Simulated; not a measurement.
# B on Ru(0001): change of the work function

Aim: the work function of Ru(0001) at several coverages of B (fcc site), and the dipole that each adsorbate carries.

Method: plane-wave DFT, PBE, built-in PAW.

Most raw output is cut from this account.

## (1) The structure

The cell holds 4 atoms: 4 Ru. Its edges and angles: a = 2.700 Å, b = 2.700 Å, c = 24.415 Å, α = 90.0°, β = 90.0°, γ = 60.0°. Vacuum lies along c.

## (2) The clean slab

The bare slab comes first, as the zero from which every change is counted. The two lowest layers are held at bulk places and the upper ones relax. The dipole correction removes the false field that a one-sided slab makes across the periodic vacuum, so each face gets a flat vacuum level of its own.

The input, input.yaml:

```yaml
crystal:
  lattice:
    - [2.7, 0.0, 0.0]
    - [1.35, 2.3382685902, 0.0]
    - [0.0, 0.0, 24.4152]
  atoms:
    - { symbol: Ru, position: [0.6666666667, 0.6666666667, 0.3686228251] }
    - { symbol: Ru, position: [0.0, 0.0, 0.4562076084] }
    - { symbol: Ru, position: [0.6666666667, 0.6666666667, 0.5437923916] }
    - { symbol: Ru, position: [0.0, 0.0, 0.6313771749] }
kpoints:
  mp_grid: { grid: [12, 12, 1] }
hamiltonian:
  xc: pbe
scf:
  occupations: { method: fermi_dirac, width: 0.1 }
  convergence: { dr2_threshold: 1.0e-08 }
efield:
  axis: 3
  dipole_correction: true
  ramp_position: 0.97
  ramp_width: 0.06
relax:
  f_tol: 0.02
  max_steps: 60
  constraints: [{ sites: [0, 1] }]
output:
  write_potential: true
  write_density: true
  volumetric_format: npy
```

On the command line:

```sh
$ dft run input.yaml --threads 4 --pin off --max-ram 16384MiB --backend cpu --events-out ev --progress --plain --runs-dir out
```

Elapsed: 9.3 s, on 4 threads of Arm Neoverse V1, shared host; peak memory 0.46 GiB; 36 s of CPU time.

Step by step:

```csv
step,energy less that of the first step (eV),largest force component (eV/Å)
1,0.0000,0.5365
2,-0.0100,0.2640
3,-0.0132,0.0173
```

Forces are held to the 6 operations that the run works with; a distortion that breaks them can't arise in this run.

The atoms that moved most (Å):

```csv
atom,dx,dy,dz,length
Ru4,0.000,0.000,-0.034,0.034
Ru3,0.000,0.000,0.019,0.019
```

The relaxed structure:

```xyz
4
Lattice="2.7000 0.0000 0.0000 1.3500 2.3383 0.0000 0.0000 0.0000 24.4152" Properties=species:S:1:pos:R:3
Ru    2.7000    1.5588    9.0000
Ru    0.0000    0.0000   11.1384
Ru    2.7000    1.5588   13.2962
Ru    0.0000    0.0000   15.3813
```

Numbers from this step:

| Quantity | Value |
| --- | --- |
| energy at zero smearing | -23512.6524 eV |
| work function, upper face | 5.046 eV |
| work function, lower face | 5.075 eV |
| dipole along the normal | 0.001038 e·Å |
| step between the vacuum levels | -0.02975 eV |

Running mean over 2.138 Å of the planar mean; the ramp of the sawtooth is left out. Table of electron's electrostatic potential energy less the Fermi level by z:

```csv
z (Å),electron's electrostatic potential energy less the Fermi level (eV)
3,5.08
4,5.07
5,5.07
6,4.98
7,3.94
8,-6.27
9,-14.2
10,-14.6
11,-14.8
12,-14.6
13,-14.9
14,-15.4
15,-14.8
16,-11.4
17,1.85
18,4.81
19,5.03
20,5.04
21,5.05
```

The relaxation took 3 steps and lowered the energy by 0.013 eV; the largest force on the free atoms ends at 0.017 eV/Å.

The work function of the upper face is 5.05 eV.

## (3) The covered slab, k-mesh 4×4×1, coverage 0.111 ML

System of this step: B/Ru(0001). The cell holds 37 atoms: 36 Ru and 1 B. Cell: a = 8.100 Å, b = 8.100 Å, c = 26.165 Å, α = 90.0°, β = 90.0°, γ = 60.0°. Vacuum lies along c.

The clean slab as it ended is repeated in the plane and the adsorbate is set on one face; the cell's size fixes the coverage, and the k-mesh shrinks with it to keep the sampling density about even. Adsorbate and upper layers relax, since the dipole depends on the height.

The input, input.yaml:

```yaml
crystal:
  lattice:
    - [8.1, 0.0, 0.0]
    - [4.05, 7.0148057706, 0.0]
    - [0.0, 0.0, 26.1651685154]
  atoms:
    - { symbol: Ru, position: [0.2222222222, 0.2222222222, 0.3439687382] }
    - { symbol: Ru, position: [0.0, 0.0, 0.4256957105] }
    - { symbol: Ru, position: [0.2222222222, 0.2222222222, 0.5081636965] }
    - { symbol: Ru, position: [0.0, 0.0, 0.5878543165] }
    - { symbol: Ru, position: [0.2222222222, 0.5555555556, 0.3439687382] }
    - { symbol: Ru, position: [0.0, 0.3333333333, 0.4256957105] }
    - { symbol: Ru, position: [0.2222222222, 0.5555555556, 0.5081636965] }
    - { symbol: Ru, position: [0.0, 0.3333333333, 0.5878543165] }
[... 25 atom lines left out ...]
    - { symbol: Ru, position: [0.6666666667, 0.6666666667, 0.4256957105] }
    - { symbol: Ru, position: [0.8888888889, 0.8888888889, 0.5081636965] }
    - { symbol: Ru, position: [0.6666666667, 0.6666666667, 0.5878543165] }
    - { symbol: B, position: [0.1111111111, 0.1111111111, 0.6560312618] }
kpoints:
  mp_grid: { grid: [4, 4, 1] }
hamiltonian:
  xc: pbe
scf:
  occupations: { method: fermi_dirac, width: 0.1 }
  convergence: { dr2_threshold: 1.0e-08 }
efield:
  axis: 3
  dipole_correction: true
  ramp_position: 0.97
  ramp_width: 0.06
relax:
  f_tol: 0.02
  max_steps: 60
  constraints:
    - { sites: [0, 1, 4, 5, 8, 9, 12, 13, 16, 17, 20, 21, 24, 25, 28, 29, 32, 33] }
output:
  write_potential: true
  write_density: true
  volumetric_format: npy
```

It took 12 min on 4 threads; peak memory 8.7 GiB; 35 min of CPU time.

Relaxation path:

```csv
step,energy less that of the first step (eV),largest force component (eV/Å)
1,0.0000,3.5868
2,-0.8726,2.6530
3,-1.2632,0.4777
4,-1.3130,0.1791
5,-1.3232,0.0221
6,-1.3233,0.0020
```

Forces are held to the 6 operations that the run works with; a distortion that breaks them can't arise in this run.

The atoms that moved most (Å):

```csv
atom,dx,dy,dz,length
B37,0.000,0.000,-0.493,0.493
Ru4,-0.053,-0.030,0.079,0.100
Ru16,0.053,-0.030,0.079,0.100
Ru8,0.000,0.061,0.079,0.100
Ru23,0.006,-0.003,-0.035,0.036
Ru31,0.000,0.007,-0.035,0.036
Ru35,-0.006,-0.003,-0.035,0.036
Ru24,0.000,-0.022,-0.007,0.023
```

The relaxed structure:

```xyz
37
Lattice="8.1000 0.0000 0.0000 4.0500 7.0148 0.0000 0.0000 0.0000 26.1652" Properties=species:S:1:pos:R:3
Ru    2.7000    1.5588    9.0000
Ru    0.0000    0.0000   11.1384
Ru    2.6970    1.5571   13.2996
Ru   -0.0528   -0.0305   15.4607
Ru    4.0500    3.8971    9.0000
Ru    1.3500    2.3383   11.1384
Ru    4.0443    3.9004   13.2883
Ru    1.3500    2.3992   15.4607
Ru    5.4000    6.2354    9.0000
Ru    2.7000    4.6765   11.1384
Ru    5.4000    6.2388   13.2996
Ru    2.7091    4.6713   15.3662
Ru    5.4000    1.5588    9.0000
Ru    2.7000    0.0000   11.1384
Ru    5.4000    1.5523   13.2883
Ru    2.7528   -0.0305   15.4607
Ru    6.7500    3.8971    9.0000
Ru    4.0500    2.3383   11.1384
Ru    6.7557    3.9004   13.2883
Ru    4.0689    2.3492   15.3746
Ru    8.1000    6.2354    9.0000
Ru    5.4000    4.6765   11.1384
Ru    8.1059    6.2320   13.2607
Ru    5.4000    4.6548   15.3746
Ru    8.1000    1.5588    9.0000
Ru    5.4000    0.0000   11.1384
Ru    8.1030    1.5571   13.2996
Ru    5.4000    0.0105   15.3662
Ru    9.4500    3.8971    9.0000
Ru    6.7500    2.3383   11.1384
Ru    9.4500    3.9039   13.2607
Ru    6.7311    2.3492   15.3746
Ru   10.8000    6.2354    9.0000
Ru    8.1000    4.6765   11.1384
Ru   10.7941    6.2320   13.2607
Ru    8.0909    4.6713   15.3662
B     1.3500    0.7794   16.6720
```

Numbers from this step:

```yaml
energy_at_zero_smearing: -211769.4538 eV
work_function_upper_face: 5.182 eV
work_function_lower_face: 5.078 eV
dipole_along_the_normal: -0.03253 e·Å
step_between_the_vacuum_levels: 0.1036 eV
```

Running mean over 2.138 Å of the planar mean; the ramp of the sawtooth is left out. Electron's electrostatic potential energy less the Fermi level against z:

z (Å), electron's electrostatic potential energy less the Fermi level (eV) and a bar from the least value:
```
      3.5        5.1 ##############################
      4.0        5.1 ##############################
      4.5        5.1 ##############################
      5.0        5.1 ##############################
      5.5        5.1 ##############################
      6.0        5.0 ##############################
      6.5        4.8 #############################
      7.0        3.9 ############################
      7.5        0.7 #######################
      8.0       -6.3 #############
      8.5      -12.3 ####
      9.0      -14.2 #
      9.5      -14.5 #
     10.0      -14.7 #
     10.5      -14.8 
     11.0      -14.8 
     11.5      -14.9 
     12.0      -14.8 
     12.5      -14.8 
     13.0      -14.9 
     13.5      -14.9 
     14.0      -15.0 
     14.5      -15.0 
     15.0      -14.7 
     15.5      -14.4 #
     16.0      -12.1 ####
     16.5       -5.4 ##############
     17.0        1.1 ########################
     17.5        3.7 ############################
     18.0        4.7 #############################
     18.5        5.1 ##############################
     19.0        5.1 ##############################
     19.5        5.2 ##############################
     20.0        5.2 ##############################
     20.5        5.2 ##############################
     21.0        5.2 ##############################
     21.5        5.2 ##############################
     22.0        5.2 ##############################
     22.5        5.2 ##############################
     23.0        5.2 ##############################
```

The relaxation took 6 steps and lowered the energy by 1.3 eV; the largest force on the free atoms ends at 0.0020 eV/Å.

The covered face has 5.18 eV, +0.14 eV against the clean one; the bare back face has moved by +0.00 eV, a measure of how thin the slab is.

## (4) The covered slab, k-mesh 6×6×1, coverage 0.25 ML

System of this step: B/Ru(0001). The cell holds 17 atoms: 16 Ru and 1 B. Its edges and angles: a = 5.400 Å, b = 5.400 Å, c = 26.165 Å, α = 90.0°, β = 90.0°, γ = 60.0°. Vacuum lies along c.

Another coverage, to see how the dipoles act on each other as their distance changes.

The input, input.yaml:

```yaml
crystal:
  lattice:
    - [5.4, 0.0, 0.0]
    - [2.7, 4.6765371804, 0.0]
    - [0.0, 0.0, 26.1651685154]
  atoms:
    - { symbol: Ru, position: [0.3333333333, 0.3333333333, 0.3439687382] }
    - { symbol: Ru, position: [0.0, 0.0, 0.4256957105] }
    - { symbol: Ru, position: [0.3333333333, 0.3333333333, 0.5081636965] }
    - { symbol: Ru, position: [0.0, 0.0, 0.5878543165] }
    - { symbol: Ru, position: [0.3333333333, 0.8333333333, 0.3439687382] }
    - { symbol: Ru, position: [0.0, 0.5, 0.4256957105] }
    - { symbol: Ru, position: [0.3333333333, 0.8333333333, 0.5081636965] }
    - { symbol: Ru, position: [0.0, 0.5, 0.5878543165] }
    - { symbol: Ru, position: [0.8333333333, 0.3333333333, 0.3439687382] }
    - { symbol: Ru, position: [0.5, 0.0, 0.4256957105] }
    - { symbol: Ru, position: [0.8333333333, 0.3333333333, 0.5081636965] }
    - { symbol: Ru, position: [0.5, 0.0, 0.5878543165] }
    - { symbol: Ru, position: [0.8333333333, 0.8333333333, 0.3439687382] }
    - { symbol: Ru, position: [0.5, 0.5, 0.4256957105] }
    - { symbol: Ru, position: [0.8333333333, 0.8333333333, 0.5081636965] }
    - { symbol: Ru, position: [0.5, 0.5, 0.5878543165] }
    - { symbol: B, position: [0.1666666667, 0.1666666667, 0.6560312618] }
kpoints:
  mp_grid: { grid: [6, 6, 1] }
hamiltonian:
  xc: pbe
scf:
  occupations: { method: fermi_dirac, width: 0.1 }
  convergence: { dr2_threshold: 1.0e-08 }
efield:
  axis: 3
  dipole_correction: true
  ramp_position: 0.97
  ramp_width: 0.06
relax:
  f_tol: 0.02
  max_steps: 60
  constraints: [{ sites: [0, 1, 4, 5, 8, 9, 12, 13] }]
output:
  dos: { projected: true, e_range: [-8, 4] }
  write_potential: true
  write_density: true
  volumetric_format: npy
  elf: true
```

Elapsed: 2.5 min, on 4 threads; peak memory 2.5 GiB; 9.6 min of CPU time.

Step by step:

```csv
step,energy less that of the first step (eV),largest force component (eV/Å)
1,0.0000,3.6082
2,-0.8352,2.6102
3,-1.2009,0.4751
4,-1.2479,0.1515
5,-1.2598,0.0300
6,-1.2599,0.0136
```

The run keeps the 6 symmetry operations that it works with, so distortions that break them were not tested.

The atoms that moved most (Å):

```csv
atom,dx,dy,dz,length
B17,0.000,0.000,-0.490,0.490
Ru15,0.000,0.000,-0.084,0.084
Ru8,0.000,0.049,0.056,0.075
Ru4,-0.042,-0.024,0.056,0.075
Ru12,0.042,-0.024,0.056,0.075
```

The relaxed structure:

```cif
data_structure
_symmetry_space_group_name_H-M 'P 1'
_symmetry_Int_Tables_number 1
_cell_length_a 5.4000
_cell_length_b 5.4000
_cell_length_c 26.1652
_cell_angle_alpha 90.000
_cell_angle_beta 90.000
_cell_angle_gamma 60.000
_cell_volume 660.76
loop_
_atom_site_label
_atom_site_type_symbol
_atom_site_fract_x
_atom_site_fract_y
_atom_site_fract_z
_atom_site_occupancy
Ru1 Ru 0.33333 0.33333 0.34397 1
Ru2 Ru 0.00000 0.00000 0.42570 1
Ru3 Ru 0.33300 0.33300 0.50827 1
Ru4 Ru 0.99476 0.99476 0.59001 1
Ru5 Ru 0.33333 0.83333 0.34397 1
Ru6 Ru 0.00000 0.50000 0.42570 1
Ru7 Ru 0.33300 0.83401 0.50827 1
Ru8 Ru 0.99476 0.51047 0.59001 1
Ru9 Ru 0.83333 0.33333 0.34397 1
Ru10 Ru 0.50000 0.00000 0.42570 1
Ru11 Ru 0.83401 0.33300 0.50827 1
Ru12 Ru 0.51047 0.99476 0.59001 1
Ru13 Ru 0.83333 0.83333 0.34397 1
Ru14 Ru 0.50000 0.50000 0.42570 1
Ru15 Ru 0.83333 0.83333 0.50494 1
Ru16 Ru 0.50000 0.50000 0.58782 1
B17 B 0.16667 0.16667 0.63729 1
```

Numbers from this step:

| Quantity | Value |
| --- | --- |
| energy at zero smearing | -94206.1316 eV |
| work function, upper face | 5.307 eV |
| work function, lower face | 5.067 eV |
| dipole along the normal | -0.03353 e·Å |
| step between the vacuum levels | 0.2403 eV |

The density of states has structure finer than the step of the table below, so its rows give means over 0.5 eV, whole bins alone (the curve runs from -8 to 1.98 eV). Peaks (eV: height): -5.38: 54.2, -5.29: 46.5, -3.67: 42.3, -2.17: 54.8, -1.74: 51.3, -1.44: 42.7, -0.69: 45.4.

The density of states by energy, zero at the Fermi level; means over each step:

energy (eV), density of states (states/eV a cell) and a bar:
```
     -7.5        2.6 ##
     -7.0        1.0 
     -6.5        1.3 
     -6.0        9.0 ########
     -5.5       22.3 #####################
     -5.0       17.9 #################
     -4.5       20.9 ####################
     -4.0       21.5 #####################
     -3.5       17.9 #################
     -3.0       21.9 #####################
     -2.5       23.5 #######################
     -2.0       30.8 ##############################
     -1.5       27.4 ###########################
     -1.0       15.5 ###############
     -0.5       21.3 ####################
      0.0       17.8 #################
      0.5       20.6 ####################
      1.0       25.1 ########################
      1.5       21.4 #####################
```

Projected DOS per atom over height of the atomic layer and energy from the Fermi level. Layers: Ru4 Ru4 Ru4 Ru4 B from below.

Values in states/eV, 22 rows by 5 columns, each cell a mean:
```
0.80 0.76 0.78 0.67 0.51
1.29 1.90 1.79 1.08 0.52
1.75 1.48 1.50 1.37 0.46
1.37 1.14 1.11 1.24 0.47
1.36 0.81 0.88 1.27 0.39
1.67 0.85 0.92 1.34 0.54
1.20 0.73 0.74 0.92 0.35
1.82 1.23 1.25 1.61 0.46
2.41 1.43 1.33 1.64 0.42
1.69 1.46 1.52 1.71 0.51
1.57 1.52 1.72 1.71 0.58
0.84 1.13 1.00 1.29 0.59
1.14 0.96 1.07 0.97 0.50
1.28 1.52 1.48 1.50 0.41
1.24 1.35 1.17 1.32 0.30
0.89 1.52 1.43 0.98 0.22
0.57 1.83 1.83 0.65 0.11
0.20 1.01 1.07 0.30 0.06
0.04 0.15 0.13 0.03 0.04
0.03 0.11 0.08 0.02 0.05
0.01 0.04 0.05 0.33 1.03
0.00 0.01 0.03 0.23 0.55
```
Columns: height of the atomic layer (Å) from 9 to 16.7 (not evenly spaced); rows upwards: energy from the Fermi level (eV) from -7.96 to 1.95.

ELF in the ca plane at fractional y = 0.000, with atoms of Ru within 0.2 Å of it. It is the smooth field of the valence electrons, not physical close to the nuclei.

Ten even steps from '0' (0.00) to '9' (0.78), each cell a mean:
```
44333347777333333358677322210000000000000000
33333335774333333335775211100000000000000000
23553333333334542333343321100000000000000000
24553333333324552233343332100000000000000000
23443333543333432334553221100000000000000000
33333336876333333347786211110000000000000000
44433348558433334357467323321000000000000000
44333347777333333347777456642100000000000000
33333335764333333335664689864100000000000000
23553333333333553333335899974200000000000000
24553333333323553233346899975210000000000000
23443333443333443333444799974200000000000000
33333336886333333347875578753100000000000000
44434348558434334357467434431000000000000000
```
Columns run along c (16.0 Å, from fractional 0.31 to 0.92 of the cell), rows up along a (5.4 Å). Atoms in or near the plane, at fractional coordinates: Ru at (0.43, 0.00), Ru at (0.59, 0.99), Ru at (0.43, 0.50), Ru at (0.59, 0.51).

Electrostatic potential energy in the ca plane at fractional y = 0.000, with atoms of Ru within 0.2 Å of it. With pseudopotentials it is smooth inside the atoms' cores, unlike the true potential.

Ten even steps from '0' (-83 eV) to '9' (10 eV), each cell a mean:
```
99999972003799999961003899999999999999999999
99888986446898889985347999999999999999999999
98668998889987678998889999999999999999999999
98667999999987668999899999999999999999999999
98778998668998788987668999999999999999999999
99999984114899899973015899999999999999999999
99999971002799999961003899999999999999999999
99999972003799999972004899999999999999999999
99888986446898889986457899999999999999999999
98668998889998668999888899999999999999999999
98667999999997668999999889999999999999999999
98778998668998778998778999999999999999999999
99999984114899999974126899999999999999999999
99999961001799999961003899999999999999999999
```
Columns run along c (16.0 Å, from fractional 0.31 to 0.92 of the cell; values clipped at the 3rd and 97th percentile), rows up along a (5.4 Å). Atoms in or near the plane, at fractional coordinates: Ru at (0.43, 0.00), Ru at (0.59, 0.99), Ru at (0.43, 0.50), Ru at (0.59, 0.51).

Valence density in the ca plane at fractional y = 0.000, with atoms of Ru within 0.2 Å of it. It is the smooth field of the valence electrons, not physical close to the nuclei.

Ten steps, logarithmic in the rise over the least value, from '0' (0.00 × 1e0 e/Å³) to '9' (9.66 × 1e0 e/Å³), each cell a mean:
```
22333358998433333368997421000000000000000000
23443346775333443346875310000000000000000000
24554333443335654334443210000000000000000000
24665333333335654333333210000000000000000000
23554334664334543335664210000000000000000000
23333347887433333358997310000000000000000000
12333358998533333369998421000000000000000000
22333358998433333358997421000000000000000000
23443346776333443346775432100000000000000000
24554333443334554333444332100000000000000000
24665333333335664323333332100000000000000000
23554334554334554334554332100000000000000000
23333347887433333357886421100000000000000000
12333358998533333369998421000000000000000000
```
Columns run along c (16.0 Å, from fractional 0.31 to 0.92 of the cell), rows up along a (5.4 Å). Atoms in or near the plane, at fractional coordinates: Ru at (0.43, 0.00), Ru at (0.59, 0.99), Ru at (0.43, 0.50), Ru at (0.59, 0.51).

The relaxation took 6 steps and lowered the energy by 1.3 eV; the largest force on the free atoms ends at 0.014 eV/Å.

By hand: a sheet of dipoles makes a step −p/(ε₀A) in the electron's potential. With e/ε₀ = 180.95 V·Å, p = -0.03353 e·Å and A = 25.25 Å², that is −180.95 × (-0.03353) / 25.25 = +0.240 eV, and the two vacuum levels of the run differ by +0.240 eV.

The covered face has 5.31 eV, +0.26 eV against the clean one; the bare back face has moved by -0.01 eV, a measure of how thin the slab is.

[end of part 1 of 2]

[Logs are printed without paths, hosts, clocks, repeated set-up lines and the standing remarks that a program may print on its own settings, such as how far it seeks lower states.]

[Hosts, paths, dates, database ids (printed as entryN), source tags and the programs' standing remarks are cut or masked in the printed files.]

[Maps of the electrostatic potential energy from the program leave out the sawtooth potential of an applied field or a dipole correction, so their vacuum need not be flat; planar profiles and work functions include it.]

[The density of states shown here was stored with 400 of the rows of the run's finer table, so its peaks can read low, often by over a quarter, or be missed, and its means over a window can be off by a tenth or more.]
